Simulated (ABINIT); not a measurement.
# Calculated records

**AgGeF3 (Pm-3m): zone-centre phonons**

It takes space group Pm-3m (No. 221, cubic). Conventional cell: a = 4.356 Å, b = 4.356 Å, c = 4.356 Å, α = 90.00°, β = 90.00°, γ = 90.00°. Nearest to Ag lie 12 F at 3.08 Å. Ge has 6 F at 2.18 Å nearest. Nearest to F lie 2 Ge at 2.18 Å. Farther neighbours and most contacts between anions are not listed.

* method: DFT PBE, scalar-relativistic, plane waves, SPMS norm-conserving pseudopotentials
* program: ABINIT 10.8.3
* settings of one run: cutoff 40 Ha, 6×6×6 k-mesh, nonlocal form spherical harmonics, methfessel-paxton occupations, smearing width 0.01 Ha, q point (0, 0, 0), tolvrs 1.00e-10
* notes: The structure was built from a prototype and need not be the compound’s stable phase. In a metal the frequencies hang on the k mesh and the smearing, most of all near Kohn anomalies.
* space group after relaxation: Pm-3m
* volume per atom: 16.5 Å³
* highest optical zone-centre mode (no LO-TO term): 120.3 cm⁻¹
* lowest optical zone-centre mode: -199.7 cm⁻¹
* imaginary optical modes at the zone centre (no q mesh in this session): yes

At the PBE level the optical modes of AgGeF3 (Pm-3m) at the zone centre run from 200i to 120 cm⁻¹, so the structure is a saddle point, with 9 modes beyond 10i cm⁻¹ there. These are harmonic frequencies at zero temperature: anharmonic shifts and linewidths and thermal expansion are left out.

Measured cost of this study's runs, whether or not they are used above (ABINIT, PBE, AgGeF3, 5 atoms), on shared hosts:

| run | k-mesh | cutoff | hardware | wall time |
| --- | --- | --- | --- | --- |
| single point | 4×4×4 | 40 Ha | 4 MPI ranks of Arm Neoverse V1 | 32 s |
| relax cell and atoms | 4×4×4 | 40 Ha | 4 MPI ranks of Arm Neoverse V1 | 2.6 min |
| relax cell and atoms | 6×6×6 | 49 Ha | 4 MPI ranks of Arm Neoverse V1 | 5.7 min |
| single point | 6×6×6 | 40 Ha | 4 MPI ranks of Arm Neoverse V1 | 69 s |
| zone-centre linear response | 6×6×6 | 40 Ha | 4 MPI ranks of Arm Neoverse V1 | 10 min |
| zone-centre analysis | 6×6×6 | 40 Ha | 1 thread of Arm Neoverse V1 | 0.56 s |

Each time is that of one step. Some steps read the files of earlier runs, which need not all be listed here.

[Hosts, paths, dates, database ids (printed as entryN), source tags and the programs' standing remarks are cut or masked in the printed files.]
